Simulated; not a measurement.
# Slab bands of 3 layers of Tl on Ag(111)

Aim: the slab bands of 3 layers of Tl on Ag(111), with their weight on the outer layers.

Method: plane-wave DFT, PBE, built-in PAW, in the first sound run; inputs show where later runs differ.

### 1. The structure

The cell holds 11 atoms: 8 Ag and 3 Tl. Its edges and angles: a = 2.892 Å, b = 2.892 Å, c = 41.614 Å, α = 90.0°, β = 90.0°, γ = 60.0°. Vacuum lies along c.

### 2. Relaxing the slab

The structure is relaxed first, because levels and dipoles at a surface follow the positions of the outer atoms.

Input file input.yaml:

```yaml
crystal:
  lattice:
    - [2.8920667351, 0.0, 0.0]
    - [1.4460333675, 2.504603262, 0.0]
    - [0.0, 0.0, 41.6136260099]
  atoms:
    - { symbol: Ag, position: [0.6666666667, 0.6666666667, 0.2162753132] }
    - { symbol: Ag, position: [0.0, 0.0, 0.2730202506] }
    - { symbol: Ag, position: [0.3333333333, 0.3333333333, 0.3297651879] }
    - { symbol: Ag, position: [0.6666666667, 0.6666666667, 0.3865101253] }
    - { symbol: Ag, position: [0.0, 0.0, 0.4432550626] }
    - { symbol: Ag, position: [0.3333333333, 0.3333333333, 0.5] }
    - { symbol: Ag, position: [0.6666666667, 0.6666666667, 0.5567449374] }
    - { symbol: Ag, position: [0.0, 0.0, 0.6134898747] }
    - { symbol: Tl, position: [0.3333333333, 0.3333333333, 0.6702348121] }
    - { symbol: Tl, position: [0.6666666667, 0.6666666667, 0.7269797494] }
    - { symbol: Tl, position: [0.0, 0.0, 0.7837246868] }
kpoints:
  mp_grid: { grid: [18, 18, 1] }
hamiltonian:
  xc: pbe
scf:
  occupations: { method: fermi_dirac, width: 0.1 }
  convergence: { dr2_threshold: 1.0e-08 }
efield:
  axis: 3
  dipole_correction: true
  ramp_position: 0.97
  ramp_width: 0.06
relax:
  f_tol: 0.01
  max_steps: 60
  constraints: [{ sites: [2, 3, 4, 5] }]
output:
  write_potential: true
  write_density: true
  volumetric_format: npy
```

Launch:

```sh
> dft run input.yaml --threads 4 --pin off --max-ram 12288MiB --backend cpu --events-out ev --progress --plain --runs-dir out
```

Numbers of over 12 decimals in the logs are rounded to 6 here.

The log of the run:

```text
Engine: dft, x86_64-unknown-linux-gnu
Pseudopotentials: kind: paw
Pseudopotential: Ag, paw, valence charge 19, recommended cutoff 420 eV (normal), Ag.paw
Pseudopotential: Tl, paw, valence charge 13, recommended cutoff 420 eV (normal), Tl.paw
Functional definition: PBE
  parameter kappa = 0.804
  parameter beta = 0.066725
  exchange = pbe_x(kappa = kappa, mu = beta*pi^2/3)
  correlation = pbe_c(beta = beta)
Crystal: 11 atoms, lattice volume = 301.427 Å³
Basis set: ecut = 420 eV, 5887 PW (Γ), exchange–correlation on 40×40×576 points (8 copies of the dense FFT grid, shifted against one another)
Bands: 115, of which v1, the nominal top of the filled ones, is band 96 counted from 1 (95 counted from 0)
Symmetry: 6 space group operations
Space group: P3m1 (ITA 156), of the structure as read, at distance tolerance 6.7e-5 Å
k-points: 37 of 324 (time reversal used)
Non-local potential: Ag, projectors of the file, l = 0: 3, l = 1: 2, l = 2: 2, l = 3: 1
Non-local potential: Tl, projectors of the file, l = 0: 2, l = 1: 2, l = 2: 2, l = 3: 1
PAW form: soft (Blöchl's): semilocal exchange-correlation on the pseudo side does not see the compensation charge
PAW one-centre angular grid: Ag, 590 points (default); XC on 64 Gauss nodes
PAW one-centre angular grid: Tl, 590 points (default); XC on 64 Gauss nodes
Initial density: superposition of atomic densities (neutral atoms: chi_scale 0, normalization atom), corrected by the library's trained network
Initial wavefunctions: pseudopotential atomic-orbital guess
Functional: x = pbe(κ = 0.804, μ = 0.219515), c = pbe(β = 0.066725)
SCF iter   1: F=—  HF=-95051.605825 eV  |F-HF|=—  |Δ(HF+E_count)|=         —  Δρ=1.97e-3  dr2=4.43e-1  ethr=1.77e-3  p=0.014 e·Å  D=8.15e-3 V/Å  ΔV_dip=-0.34 eV  dr2_dipole=2.08e-1  V_vac-E_F(+/−)=4.00/4.33 eV  ⟨swp⟩=7.1  Hψ=17477  notcnv=0  defer=206
efield: sawtooth ramp at fractional position 0.9700 (set: `efield.ramp_position`, or a place that a band, a saddle search or an elastic batch's reference lends), width 0.0600; the density the first Hamiltonian is built on has a dipole p = 0.014 e·Å; the dipole correction subtracts the counter field D = 8.15e-3 V/Å, which shifts the + side's vacuum level by -0.34 eV against the − side's; the planar-averaged density in the ramp window peaks in size at 2.0e-5 e/Å³
preconditioner: auto → LDOS  [metal: Δε(μ)=0.017 eV  Ē_g=11.593 eV  σ=0.100 eV  W_gap=0.04  n_scr=62 (ndim 8)  ℏωp=24.1 eV  f_vac=0.356  D(μ)=2.96/eV (n_scr^D=16)  β→1.0]
SCF iter   2: F=—  HF=-95051.602817 eV  |F-HF|=—  |Δ(HF+E_count)|=   3.01e-3  Δρ=1.07e-3  dr2=1.18e-2  ethr=2.32e-4  p=0.039 e·Å  D=2.35e-2 V/Å  ΔV_dip=-0.98 eV  dr2_dipole=1.41e-3  V_vac-E_F(+/−)=3.45/4.43 eV  ⟨swp⟩=1.9  Hψ=5176  notcnv=0  defer=246
SCF iter   3: F=—  HF=-95051.603586 eV  |F-HF|=—  |Δ(HF+E_count)|=   7.69e-4  Δρ=6.02e-4  dr2=3.16e-3  ethr=6.19e-6  p=0.038 e·Å  D=2.31e-2 V/Å  ΔV_dip=-0.96 eV  dr2_dipole=1.70e-5  V_vac-E_F(+/−)=3.47/4.43 eV  ⟨swp⟩=2.5  Hψ=7302  notcnv=0  defer=246
SCF iter   4: F=—  HF=-95051.603056 eV  |F-HF|=—  |Δ(HF+E_count)|=   5.29e-4  Δρ=2.00e-4  dr2=2.36e-4  ethr=1.65e-6  p=0.040 e·Å  D=2.38e-2 V/Å  ΔV_dip=-0.99 eV  dr2_dipole=6.92e-5  V_vac-E_F(+/−)=3.43/4.43 eV  ⟨swp⟩=2.1  Hψ=6560  notcnv=0  defer=246
SCF iter   5: F=—  HF=-95051.603037 eV  |F-HF|=—  |Δ(HF+E_count)|=   1.91e-5  Δρ=5.71e-5  dr2=1.80e-5  ethr=1.23e-7  p=0.040 e·Å  D=2.41e-2 V/Å  ΔV_dip=-1.00 eV  dr2_dipole=2.58e-6  V_vac-E_F(+/−)=3.42/4.43 eV  ⟨swp⟩=2.6  Hψ=7119  notcnv=0  defer=246
SCF iter   6: F=—  HF=-95051.603015 eV  |F-HF|=—  |Δ(HF+E_count)|=   2.23e-5  Δρ=2.11e-5  dr2=4.22e-6  ethr=9.41e-9  p=0.040 e·Å  D=2.42e-2 V/Å  ΔV_dip=-1.01 eV  dr2_dipole=1.55e-7  V_vac-E_F(+/−)=3.42/4.43 eV  ⟨swp⟩=2.4  Hψ=6584  notcnv=0  defer=246
SCF iter   7: F=—  HF=-95051.603318 eV  |F-HF|=—  |Δ(HF+E_count)|=   3.03e-4  Δρ=5.29e-6  dr2=1.81e-7  ethr=2.21e-9  p=0.040 e·Å  D=2.43e-2 V/Å  ΔV_dip=-1.01 eV  dr2_dipole=1.23e-8  V_vac-E_F(+/−)=3.42/4.42 eV  ⟨swp⟩=2.0  Hψ=6462  notcnv=0  defer=246
SCF iter   8: F=—  HF=-95051.603318 eV  |F-HF|=—  |Δ(HF+E_count)|=   2.76e-8  Δρ=2.50e-6  dr2=3.20e-8  ethr=9.48e-11  p=0.040 e·Å  D=2.43e-2 V/Å  ΔV_dip=-1.01 eV  dr2_dipole=6.35e-11  V_vac-E_F(+/−)=3.41/4.42 eV  ⟨swp⟩=2.2  Hψ=6565  notcnv=0  defer=246
SCF iter   9: F=-95051.603318 eV  HF=-95051.603318 eV  |F-HF|=2.52e-9  |Δ(HF+E_count)|=   4.54e-9  Δρ=3.67e-7  dr2=1.38e-9  ethr=5.24e-12  p=0.040 e·Å  D=2.43e-2 V/Å  ΔV_dip=-1.01 eV  dr2_dipole=4.36e-11  V_vac-E_F(+/−)=3.41/4.42 eV  ⟨swp⟩=9.1  Hψ=27906  notcnv=0
SCF 1 converged in 9 iterations: F = -95051.603318 eV  dr2 = 1.38e-9
  greatest PAW one-centre occupation: 1.000 electrons in one spin orbital (limit 2), on the Ag atom at site 5 (counted from 0), in its partial waves of l = 0
relax step   1: F+E_penalty+E_count = -95051.60331769 eV  Δ(F+E_penalty+E_count) = +0.000e0 eV  max|allowed force component| = 3.516e0 eV/Å  Δτ_max = 0.0000 Å  (9 SCF iters, accepted)
Initial density: handed on by an earlier stage of this run
Initial wavefunctions: those handed on with the density
iter 1 solved again at ethr=4.10e-5 eV; its pass at ethr=3.10e-3 eV (dr2=7.82e-2 eV) is discarded
SCF iter   1: F=—  HF=-95052.413058 eV  |F-HF|=—  |Δ(HF+E_count)|=         —  Δρ=3.77e-3  dr2=7.89e-2  ethr=4.10e-5  p=0.040 e·Å  D=2.43e-2 V/Å  ΔV_dip=-1.01 eV  dr2_dipole=4.59e-2  V_vac-E_F(+/−)=3.42/4.43 eV  ⟨swp⟩=2.0  Hψ=17992  notcnv=0  defer=249
efield: sawtooth ramp at fractional position 0.9700 (set: `efield.ramp_position`, or a place that a band, a saddle search or an elastic batch's reference lends), width 0.0600; the density the first Hamiltonian is built on has a dipole p = 0.040 e·Å; the dipole correction subtracts the counter field D = 2.43e-2 V/Å, which shifts the + side's vacuum level by -1.01 eV against the − side's; the planar-averaged density in the ramp window peaks in size at 1.1e-6 e/Å³
preconditioner: auto → LDOS  [metal: Δε(μ)=0.039 eV  Ē_g=11.483 eV  σ=0.100 eV  W_gap=0.10  n_scr=62 (ndim 8)  ℏωp=24.1 eV  f_vac=0.352  D(μ)=3.03/eV (n_scr^D=16)  β→1.0]
SCF iter   2: F=—  HF=-95052.410159 eV  |F-HF|=—  |Δ(HF+E_count)|=   2.90e-3  Δρ=1.59e-3  dr2=1.83e-2  ethr=4.10e-5  p=0.038 e·Å  D=2.27e-2 V/Å  ΔV_dip=-0.95 eV  dr2_dipole=3.00e-4  V_vac-E_F(+/−)=3.48/4.43 eV  ⟨swp⟩=2.0  Hψ=7383  notcnv=0  defer=249
SCF iter   3: F=—  HF=-95052.407600 eV  |F-HF|=—  |Δ(HF+E_count)|=   2.56e-3  Δρ=7.46e-4  dr2=4.10e-3  ethr=9.60e-6  p=0.037 e·Å  D=2.24e-2 V/Å  ΔV_dip=-0.93 eV  dr2_dipole=1.04e-3  V_vac-E_F(+/−)=3.50/4.43 eV  ⟨swp⟩=2.2  Hψ=7410  notcnv=0  defer=249
[...]
relax step  17: F+E_penalty+E_count = -95054.22644147 eV  Δ(F+E_penalty+E_count) = -2.959e-3 eV  max|allowed force component| = 7.222e-3 eV/Å  Δτ_max = 0.0615 Å  (8 SCF iters, accepted)
SCF iter   1: F=—  HF=-95054.226342 eV  |F-HF|=—  |Δ(HF+E_count)|=         —  Δρ=4.33e-4  dr2=8.08e-4  ethr=4.99e-6  p=0.039 e·Å  D=2.34e-2 V/Å  ΔV_dip=-0.97 eV  dr2_dipole=4.88e-6  V_vac-E_F(+/−)=3.50/4.47 eV  ⟨swp⟩=3.4  Hψ=10048  notcnv=0  defer=282
efield: sawtooth ramp at fractional position 0.9700 (set: `efield.ramp_position`, or a place that a band, a saddle search or an elastic batch's reference lends), width 0.0600; the density the first Hamiltonian is built on has a dipole p = 0.039 e·Å; the dipole correction subtracts the counter field D = 2.34e-2 V/Å, which shifts the + side's vacuum level by -0.97 eV against the − side's; the planar-averaged density in the ramp window peaks in size at 1.3e-4 e/Å³
preconditioner: auto → LDOS  [metal: Δε(μ)=0.035 eV  Ē_g=11.098 eV  σ=0.100 eV  W_gap=0.09  n_scr=62 (ndim 8)  ℏωp=24.1 eV  f_vac=0.287  D(μ)=3.59/eV (n_scr^D=18)  β→1.0]
SCF iter   2: F=—  HF=-95054.226307 eV  |F-HF|=—  |Δ(HF+E_count)|=   3.50e-5  Δρ=2.09e-4  dr2=5.41e-4  ethr=4.23e-7  p=0.039 e·Å  D=2.34e-2 V/Å  ΔV_dip=-0.97 eV  dr2_dipole=2.92e-4  V_vac-E_F(+/−)=3.50/4.47 eV  ⟨swp⟩=2.1  Hψ=8153  notcnv=0  defer=278
SCF iter   3: F=—  HF=-95054.226264 eV  |F-HF|=—  |Δ(HF+E_count)|=   4.32e-5  Δρ=6.75e-5  dr2=3.70e-5  ethr=2.83e-7  p=0.039 e·Å  D=2.34e-2 V/Å  ΔV_dip=-0.97 eV  dr2_dipole=3.34e-5  V_vac-E_F(+/−)=3.50/4.47 eV  ⟨swp⟩=2.0  Hψ=7180  notcnv=0  defer=278
SCF iter   4: F=—  HF=-95054.226289 eV  |F-HF|=—  |Δ(HF+E_count)|=   2.45e-5  Δρ=8.12e-5  dr2=2.56e-5  ethr=1.94e-8  p=0.039 e·Å  D=2.34e-2 V/Å  ΔV_dip=-0.97 eV  dr2_dipole=6.79e-9  V_vac-E_F(+/−)=3.50/4.47 eV  ⟨swp⟩=2.9  Hψ=7907  notcnv=0  defer=278
SCF iter   5: F=—  HF=-95054.226267 eV  |F-HF|=—  |Δ(HF+E_count)|=   2.19e-5  Δρ=1.46e-5  dr2=5.84e-7  ethr=1.34e-8  p=0.039 e·Å  D=2.34e-2 V/Å  ΔV_dip=-0.98 eV  dr2_dipole=8.95e-9  V_vac-E_F(+/−)=3.50/4.47 eV  ⟨swp⟩=2.0  Hψ=7523  notcnv=0  defer=278
SCF iter   6: F=—  HF=-95054.226558 eV  |F-HF|=—  |Δ(HF+E_count)|=   2.92e-4  Δρ=2.59e-6  dr2=1.80e-8  ethr=3.06e-10  p=0.039 e·Å  D=2.34e-2 V/Å  ΔV_dip=-0.98 eV  dr2_dipole=1.38e-9  V_vac-E_F(+/−)=3.50/4.47 eV  ⟨swp⟩=3.0  Hψ=8901  notcnv=0  defer=278
SCF iter   7: F=-95054.226558 eV  HF=-95054.226558 eV  |F-HF|=9.46e-10  |Δ(HF+E_count)|=   1.81e-8  Δρ=1.15e-6  dr2=5.43e-9  ethr=5.24e-12  p=0.039 e·Å  D=2.34e-2 V/Å  ΔV_dip=-0.98 eV  dr2_dipole=8.41e-10  V_vac-E_F(+/−)=3.50/4.47 eV  ⟨swp⟩=8.7  Hψ=25782  notcnv=0
WARN: efield: at this solve's end the planar-averaged density reaches 1.18e-4 e/Å³ inside the ramp window [0.9460, 0.0540] (bound 1e-5 e/Å³); the window's nearer edge stands 3.95 Å from this solve's nearest atom along the axis. Its work functions, free energy, forces, stress, dipole, levels and responses can be off, and this figure does not tell by how much. The cell may have no vacuum along `efield.axis`. A short vacuum, a low `basis.ecutwfc` or `basis.ecutrho_ratio` and negative occupations (`scf.occupations.method`) can put density there. See the manual's quickstart, § The vacuum guard
SCF 18 converged in 7 iterations: F = -95054.226558 eV  dr2 = 5.43e-9
relax step  18: F+E_penalty+E_count = -95054.22655849 eV  Δ(F+E_penalty+E_count) = -1.170e-4 eV  max|allowed force component| = 1.890e-3 eV/Å  Δτ_max = 0.0261 Å  (7 SCF iters, accepted)
NSCF: frozen V_eff on 37 k-points
the band table was solved once a step of the walk had ended and its energy, with any forces and stress, was formed, with the checks that follow a solve (20786 applications of the Hamiltonian). They found nothing against the state; the energy, forces and stress were not computed again (output.eigenvalues in the input reference)
WARN: The output density's exchange-correlation potential varies sharply where the density is thin. Do not read a vacuum level from v_tot or v_xc, or from such a field of the output density. On a cell that repeats whose density bears no net charge and no dipole along the vacuum's axis use v_es (v_loc + v_h of the components); under efield.dipole_correction with no amplitude use v_es + v_field, which holds any externa [...]
SCF converged after 7 iterations
Free energy (F): -95054.226558 eV
Harris-Foulkes:  -95054.226558 eV  (|F-HF|=9.46e-10)
Internal energy: -95054.108441 eV  (E = F + TS)
E sigma→0 (E₀):  -95054.167500 eV
Entropy (-TS):   -0.118118 eV (-10.738 meV/atom)
Fermi energy:    9.821038 eV
Dipole field:    D = 0.023477 V/Å  (p = 0.039109 e·Å, saw-weighted, corrected)
Work function:   Φ+ = 3.4944 eV (in doubt: plateau slope 1.3e-2 eV/Å)   Φ− = 4.4732 eV
Levels:          The Fermi level and band energies are counted from a zero that moves with the ramp; work functions are not
Vacuum region:   at the solve's end the planar-averaged density reaches 1.18e-4 e/Å³ inside the ramp window [0.9460, 0.0540] (bound 1e-5 e/Å³)
--- Per-component energies (eV) ---
  E_band       = -3038.814364
  E_kinetic    = 5231.521895
  E_local      = -442867.853017  (includes V_loc(G=0)·N_el)
  E_nonlocal   = 1592.347311
  E_hartree    = 219714.078002
  E_xc         = -2175.362607
  E_vxc        = -2311.589489  (∫ρ·V_xc dr)
  E_paw        = -61710.818571  (= ΣΔE_a)
  E_vpaw       = -4113.755829  (= ΣTr[D̂ρ^β])
  E_aug_tail   = 0.002716  (compensation charges beyond the density's cutoff)
  E_efield     = 0.000459  (sawtooth field / dipole correction)
  E_vefield    = 2.387305  (∫n·V_field dr)
  E_ewald      = 185161.975370
  E_smearing   = -0.118118  (= −TS)
  E_closure    = -0.000000  (closes the sum)
  Σ components = -95054.226558   (vs F -95054.226558, Δ=0.00e0)
--- Forces (eV/Å), atoms counted from 1 ---
  atom   1  Ag     0.00000000    -0.00000000     0.00005600
  atom   2  Ag     0.00000000     0.00000000    -0.00011503
  atom   3  Ag    -0.00000000     0.00000000    -0.16849878
  atom   4  Ag    -0.00000000     0.00000000    -0.02385261
  atom   5  Ag     0.00000000    -0.00000000     0.01556858
  atom   6  Ag     0.00000000    -0.00000000     0.17743245
  atom   7  Ag    -0.00000000     0.00000000    -0.00014246
  atom   8  Ag     0.00000000     0.00000000     0.00001250
  atom   9  Tl     0.00000000     0.00000000    -0.00129522
  atom  10  Tl    -0.00000000    -0.00000000    -0.00106432
  atom  11  Tl    -0.00000000    -0.00000000     0.00189026
  max |Σ_I F_I| component: 8.64e-6 eV/Å
--- Band table (eV; the first three rows and the last of 37) ---
  k-point 0: bands = [... 92 lower, 6.6998, 6.6998, 6.7968, 6.8103, 6.8103, 7.5404, 8.4322, 9.6123, ... 15 higher]
  k-point 1: bands = [... 92 lower, 6.5802, 6.6862, 6.7022, 6.8140, 7.0952, 7.7674, 8.6581, 9.7851, ... 15 higher]
  k-point 2: bands = [... 92 lower, 6.6055, 6.7083, 6.8242, 6.9738, 7.5198, 8.2461, 9.1562, 10.2113, ... 15 higher]
  k-point 36: bands = [... 92 lower, 10.1854, 10.5572, 10.6216, 10.8244, 13.0484, 13.0492, 13.0537, 13.2695, ... 15 higher]
--- Relaxed structure (18 steps of the walk, 17 accepted, 0 SCFs on fresh bases) ---
  F+E_penalty+E_count = -95054.22655849 eV   max|allowed force component| = 1.890e-3 eV/Å
  atoms:
    - { symbol: Ag, position: [0.666667, 0.666667, 0.213717] }
    - { symbol: Ag, position: [-1.6395210187074972e-18, 7.345357073152355e-19, 0.271826] }
    - { symbol: Ag, position: [0.333333, 0.333333, 0.329765] }
    - { symbol: Ag, position: [0.666667, 0.666667, 0.386510] }
    - { symbol: Ag, position: [0.0, 0.0, 0.443255] }
    - { symbol: Ag, position: [0.333333, 0.333333, 0.500000] }
    - { symbol: Ag, position: [0.666667, 0.666667, 0.558136] }
    - { symbol: Ag, position: [4.019768405735698e-18, -1.800930512911759e-18, 0.616419] }
    - { symbol: Tl, position: [0.333333, 0.333333, 0.684907] }
    - { symbol: Tl, position: [0.666667, 0.666667, 0.770657] }
    - { symbol: Tl, position: [9.223977624407103e-17, -4.1325123931287324e-17, 0.850934] }
```

Elapsed: 6.5 min, on 4 threads of Intel Xeon 6975P-C (Granite Rapids), shared host; peak memory 1.7 GiB.

Step by step:

```csv
step,energy less that of the first step (eV),largest force component (eV/Å)
1,0.0000,3.5163
2,-0.8038,2.1469
3,-1.3237,1.4843
4,-1.6538,1.0389
5,-1.8783,0.7433
6,-2.0500,0.6119
7,-2.1935,0.4955
8,-2.3034,0.3481
9,-2.3926,0.2507
10,-2.4667,0.1814
11,-2.5250,0.1315
12,-2.5683,0.0917
13,-2.5980,0.0588
14,-2.6155,0.0331
15,-2.6202,0.0641
16,-2.6152,0.1286
17,-2.6231,0.0072
18,-2.6232,0.0019
```

Relaxation step 16 was tried and not accepted.

The run keeps the 6 symmetry operations that it works with, so distortions that break them were not tested.

The atoms that moved most (Å):

```csv
atom,dx,dy,dz,length
Tl11,0.000,0.000,2.797,2.797
Tl10,0.000,0.000,1.818,1.818
Tl9,0.000,0.000,0.611,0.611
Ag8,0.000,0.000,0.122,0.122
Ag1,0.000,0.000,-0.106,0.106
Ag7,0.000,0.000,0.058,0.058
Ag2,0.000,0.000,-0.050,0.050
```

The relaxed structure:

```cif
data_structure
_symmetry_space_group_name_H-M 'P 1'
_symmetry_Int_Tables_number 1
_cell_length_a 2.8921
_cell_length_b 2.8921
_cell_length_c 41.6136
_cell_angle_alpha 90.000
_cell_angle_beta 90.000
_cell_angle_gamma 60.000
_cell_volume 301.43
loop_
_atom_site_label
_atom_site_type_symbol
_atom_site_fract_x
_atom_site_fract_y
_atom_site_fract_z
_atom_site_occupancy
Ag1 Ag 0.66667 0.66667 0.21372 1
Ag2 Ag 0.00000 0.00000 0.27183 1
Ag3 Ag 0.33333 0.33333 0.32977 1
Ag4 Ag 0.66667 0.66667 0.38651 1
Ag5 Ag 0.00000 0.00000 0.44326 1
Ag6 Ag 0.33333 0.33333 0.50000 1
Ag7 Ag 0.66667 0.66667 0.55814 1
Ag8 Ag 0.00000 0.00000 0.61642 1
Tl9 Tl 0.33333 0.33333 0.68491 1
Tl10 Tl 0.66667 0.66667 0.77066 1
Tl11 Tl 0.00000 0.00000 0.85093 1
```

Numbers from this step:

```yaml
energy_at_zero_smearing: -95054.1675 eV
work_function_upper_face: 3.494 eV
work_function_lower_face: 4.473 eV
dipole_along_the_normal: 0.03911 e·Å
step_between_the_vacuum_levels: -0.9788 eV
```

The relaxation took 18 steps and lowered the energy by 2.6 eV; the largest force on the free atoms ends at 0.0019 eV/Å.

The work function of the upper face is 3.49 eV. The program marks this work function as in doubt.

(Part 1 of 3 ends here.)

[Logs are printed without paths, hosts, clocks, repeated set-up lines and the standing remarks that a program may print on its own settings, such as how far it seeks lower states.]

[Hosts, paths, dates, database ids (printed as entryN), source tags and the programs' standing remarks are cut or masked in the printed files.]

[Maps of the electrostatic potential energy from the program leave out the sawtooth potential of an applied field or a dipole correction, so their vacuum need not be flat; planar profiles and work functions include it.]
